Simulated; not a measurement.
# 2H-TaOSe bilayer (2H stacking) in a perpendicular field, part 4 of 4

Aim: how the 2H-TaOSe bilayer (2H stacking) screens a field along its normal, and what the field does to its bands. A positive field points along +c.

Plane-wave DFT, PBE-D3(BJ), built-in PAW.

So far. Step 10 (Relaxing in the field, field -0.1 V/Å): The dipole is -0.0726 e·Å, -0.0509 e·Å from its value without field. Step 11 (Response, atoms relaxed): The induced dipole is that of a conductor 10.36 Å thick.

## Step 12: A changed input: efield.amplitude = -0.2

This step: plane-wave DFT, PBE-D3(BJ), built-in PAW.

A run with a changed input: it repeats the earlier run at 0.1 V/Å with efield.amplitude from 0.1 to -0.2.

input.yaml reads:

```yaml
crystal:
  lattice:
    - [3.1916486702, 0.0, 0.0]
    - [-1.5958243351, 2.7640488284, 0.0]
    - [0.0, 0.0, 26.5293797719]
  atoms:
    - { symbol: Se, position: [0.3333333333, 0.6666666667, 0.3392465288], spin: 0.02 }
    - { symbol: Ta, position: [0.0, 0.0, 0.4075337548], spin: 0.19 }
    - { symbol: O, position: [0.3333333333, 0.6666666667, 0.4463498302], spin: 0.07 }
    - { symbol: Se, position: [0.0, 0.0, 0.5536029357], spin: 0.02 }
    - { symbol: Ta, position: [0.3333333333, 0.6666666667, 0.6218384656], spin: 0.19 }
    - { symbol: O, position: [0.0, 0.0, 0.6607534712], spin: 0.07 }
magnetization:
  spin_polarized: true
kpoints:
  mp_grid: { grid: [18, 18, 1] }
  band_path:
    path: [[0, 0, 0], [0.5, 0, 0], [0.33333333, 0.33333333, 0], [0, 0, 0]]
    npoints: 16
hamiltonian:
  xc: pbe
  dispersion: d3bj
scf:
  occupations: { method: fermi_dirac, width: 0.02585 }
  convergence: { dr2_threshold: 1.0e-10 }
efield:
  axis: 3
  dipole_correction: true
  ramp_position: 0.97
  ramp_width: 0.06
  amplitude: -0.2
output:
  write_potential: true
  write_density: true
  volumetric_format: npy
```

Command:

```sh
$ dft run input.yaml --threads 4 --pin off --max-ram 6144MiB --backend cpu --events-out ev --progress --plain --runs-dir out
```

Numbers of over 12 decimals in the logs are rounded to 6 here.

Output:

```text
[...]
Crystal: 6 atoms, lattice volume = 234.039 Å³
Basis set: ecut = 420 eV, 4625 PW (Γ)
Bands: 43, of which v1, the nominal top of the filled ones, is band 35 counted from 1 (34 counted from 0)
Symmetry: 6 space group operations
k-points: 37 of 324 (time reversal used)
[...]
Starting moments: Σ|m| = 0.56 μB on 6 of 6 sites
[...]
SCF iter   1: F=—  HF=-31936.308232 eV  |F-HF|=—  |Δ(HF+E_count)|=         —  Δρ=2.20e-2 (↑2.16e-2 ↓2.20e-2)  dr2=5.44e0  dr2_m=4.86e-3  M=0.591 μB ∫|m|=0.594 μB  β_m=1.00  ethr=3.10e-3  p=-0.104 e·Å  D=-8.03e-2 V/Å  ΔV_dip=2.13 eV  dr2_dipole=7.38e-2  V_vac-E_F(+/−)=4.42/7.07 eV  ⟨swp⟩=9.3  Hψ=13911  notcnv=0
[...]
SCF iter  15: F=-31943.032758 eV  HF=-31943.032758 eV  |F-HF|=5.09e-11  |Δ(HF+E_count)|=  2.66e-10  Δρ=4.69e-8 (↑4.03e-8 ↓4.69e-8)  dr2=1.74e-11  dr2_m=6.04e-13  M=1.294 μB ∫|m|=1.310 μB  ethr=1.00e-12  p=-0.121 e·Å  D=-9.37e-2 V/Å  ΔV_dip=2.48 eV  dr2_dipole=9.44e-13  V_vac-E_F(+/−)=4.01/6.29 eV  ⟨swp⟩=11.0  Hψ=12476  notcnv=0
SCF 1 converged in 15 iterations: F = -31943.032758 eV  dr2 = 1.74e-11
[...]
SCF converged after 15 iterations
Magnetization: 1.2945 μB (35.6472 up, 34.3528 down)
Absolute magnetization: 1.3099 μB (∫|ρ↑−ρ↓|, with the PAW one-centre terms)
[...]
Per-site moments (μB) at R_I (Å): [(0.016895, 1.065935), (0.195448, 0.870752), (0.071285, 0.870752), (0.018883, 1.065539), (0.198556, 0.871281), (0.072862, 0.871281)]
Free energy (F): -31943.032758 eV
[...]
Internal energy: -31943.025486 eV  (E = F + TS)
E sigma→0 (E₀):  -31943.029122 eV
Entropy (-TS):   -0.007272 eV (-1.212 meV/atom)
Fermi energy:    2.247035 eV
Dipole field:    D = -0.093650 V/Å  (p = -0.121125 e·Å, saw-weighted, corrected)
Work function:   not extracted (applied field tilts the vacuum); planar V_es + V_field profile in the machine report
[...]
--- Band table (eV; the first three rows and the last of 74) ---
  k-point 0 ↑: bands = [... 31 lower, 1.4312, 1.4688, 1.4688, 2.9828, 3.3439, 5.3023, 5.6547, 5.6560, ... 4 higher]
  k-point 1 ↑: bands = [... 31 lower, 1.2777, 1.3849, 1.4229, 3.0029, 3.2702, 5.1684, 5.4400, 5.5151, ... 4 higher]
  k-point 2 ↑: bands = [... 31 lower, 0.7984, 1.2681, 1.3061, 2.9320, 3.0018, 5.0804, 5.1990, 5.2246, ... 4 higher]
  k-point 36 ↓: bands = [... 31 lower, -1.5612, 0.0482, 0.0551, 2.4273, 2.4396, 4.6513, 4.6898, 5.9291, ... 4 higher]
```

Elapsed: 21 s, on 4 threads of Intel Xeon Platinum 8559C (Emerald Rapids), shared host; peak memory 1.2 GiB; 83 s of CPU time.

This step gave:

```yaml
energy_at_zero_smearing: -31943.0291 eV
total_moment: 1.294 μB
site_moments: 0.01689, 0.1954, 0.07128, 0.01888, 0.1986, 0.07286 μB
dipole_along_the_normal: -0.1211 e·Å
```

Deep bands are left out, so band numbers here count from the lowest band kept and differ from the log's. Electronic bands along the path, in eV, zero at the Fermi level; # counts the bands kept:

```csv
point,up #11,up #12,up #13,up #14,down #11,down #12,down #13,down #14
Γ,-0.78,-0.78,0.74,1.10,-0.58,-0.58,1.25,1.56
halfway,-1.28,-1.25,-0.30,-0.18,-1.13,-1.11,0.19,0.31
M,-1.35,-1.32,-0.70,-0.59,-1.27,-1.24,-0.18,-0.05
halfway,-2.26,-2.23,-0.34,-0.31,-2.17,-2.16,0.19,0.23
K,-2.28,-2.27,-0.42,-0.42,-2.20,-2.19,0.18,0.19
halfway,-1.88,-1.76,-0.32,-0.27,-1.74,-1.65,0.17,0.23
Γ,-0.78,-0.78,0.74,1.10,-0.58,-0.58,1.25,1.56
```

```csv
quantity,this run,earlier run,difference
dipole along the normal (e·Å),-0.1211,0.02797,-0.15
total moment (μB),1.294,1.294,6.0e-4
```

The applied field differs, and the slope found earlier predicts a dipole of -0.121 e·Å; this run gives -0.121 e·Å, in line with it.

## Step 13: Varying the input

An input spoilt on purpose, to show how the run answers: it repeats the earlier run at 0.1 V/Å with efield.axis from 3 to 1, and scf.max_iter set to 60.

input.yaml, as its differences from that of step 12:

```diff
@@ -25,4 +25,5 @@
   convergence: { dr2_threshold: 1.0e-10 }
+  max_iter: 60
 efield:
-  axis: 3
+  axis: 1
   dipole_correction: true
@@ -30,3 +31,3 @@
   ramp_width: 0.06
-  amplitude: -0.2
+  amplitude: 0.1
 output:
```

Output:

```text
Engine: dft, x86_64-unknown-linux-gnu
Pseudopotentials: kind: paw
Pseudopotential: Se, paw, valence charge 16, recommended cutoff 420 eV (normal), Se.paw
Pseudopotential: Ta, paw, valence charge 13, recommended cutoff 420 eV (normal), Ta.paw
Pseudopotential: O, paw, valence charge 6, recommended cutoff 420 eV (normal), O.paw
Functional definition: PBE
  parameter kappa = 0.804
  parameter beta = 0.066725
  exchange = pbe_x(kappa = kappa, mu = beta*pi^2/3)
  correlation = pbe_c(beta = beta)
Crystal: 6 atoms, lattice volume = 234.039 Å³
Basis set: ecut = 420 eV, 4625 PW (Γ)
Bands: 43, of which v1, the nominal top of the filled ones, is band 35 counted from 1 (34 counted from 0)
Symmetry: 2 space group operations
k-points: 91 of 324 (time reversal used)
Non-local potential: Se, projectors of the file, l = 0: 2, l = 1: 2, l = 2: 3, l = 3: 1
Non-local potential: Ta, projectors of the file, l = 0: 3, l = 1: 2, l = 2: 2, l = 3: 1
Non-local potential: O, projectors of the file, l = 0: 2, l = 1: 2, l = 2: 1
PAW form: soft (Blöchl's): semilocal exchange-correlation on the pseudo side does not see the compensation charge
PAW one-centre angular grid: Se, 590 points (default); XC on 64 Gauss nodes
PAW one-centre angular grid: Ta, 590 points (default); XC on 64 Gauss nodes
PAW one-centre angular grid: O, 110 points (default); XC on 64 Gauss nodes
Initial density: superposition of atomic densities (neutral atoms: chi_scale 0, normalization atom, screened)
Starting moments: Σ|m| = 0.56 μB on 6 of 6 sites
Initial wavefunctions: pseudopotential atomic-orbital guess
Functional: x = pbe(κ = 0.804, μ = 0.219515), c = pbe(β = 0.066725)
Error: efield: ion 1 (Ta) at fractional coordinate 0.0000 along the field axis lies inside the sawtooth ramp with 2 of the planes that the density is read on at each end, [0.8867, 0.1133] — the ramp must sit in vacuum (an ion there feels the fictitious reversed slope); set or move the ramp (efield.ramp_position / ramp_width) or move the geometry
```

Run time: 0.48 s. Hardware: 4 threads; peak memory 0.89 GiB.

The input was rejected at the start.

The program's message: “Error: efield: ion 1 (Ta) at fractional coordinate 0.0000 along the field axis lies inside the sawtooth ramp with 2 of the planes that the density is read on at each end, [0.8867, 0.1133] — the ramp m …”

The fault put into the input: the field along an axis without vacuum.

## Step 14: Outcome

- gap without field: none
- work function, upper face: 5.42 eV
- step between the vacuum levels: 0.446 eV
- equivalent conductor thickness, atoms held: 10.2 Å
- equivalent conductor thickness, atoms relaxed: 10.4 Å

The induced dipole equals that of a perfect conductor 10.20 Å thick, while the outer atoms lie 8.53 Å apart. The two faces differ: the vacuum level above lies 0.45 eV higher than the one below. Letting the atoms follow the field adds 0.16 Å to the equivalent conductor thickness: the ionic part of the response. There is no gap over 0.03 eV, with or without the field. For an open d or f shell that can be the fault of a semilocal functional without a Hubbard term. The magnetic order is the one reached from the typed start; other orders were not compared. Spin-orbit coupling is left out, which matters for the bands of elements this heavy.

[Logs are printed without paths, hosts, clocks, repeated set-up lines and the standing remarks that a program may print on its own settings, such as how far it seeks lower states.]

[Hosts, paths, dates, database ids (printed as entryN), source tags and the programs' standing remarks are cut or masked in the printed files.]

[Maps of the electrostatic potential energy from the program leave out the sawtooth potential of an applied field or a dipole correction, so their vacuum need not be flat; planar profiles and work functions include it.]
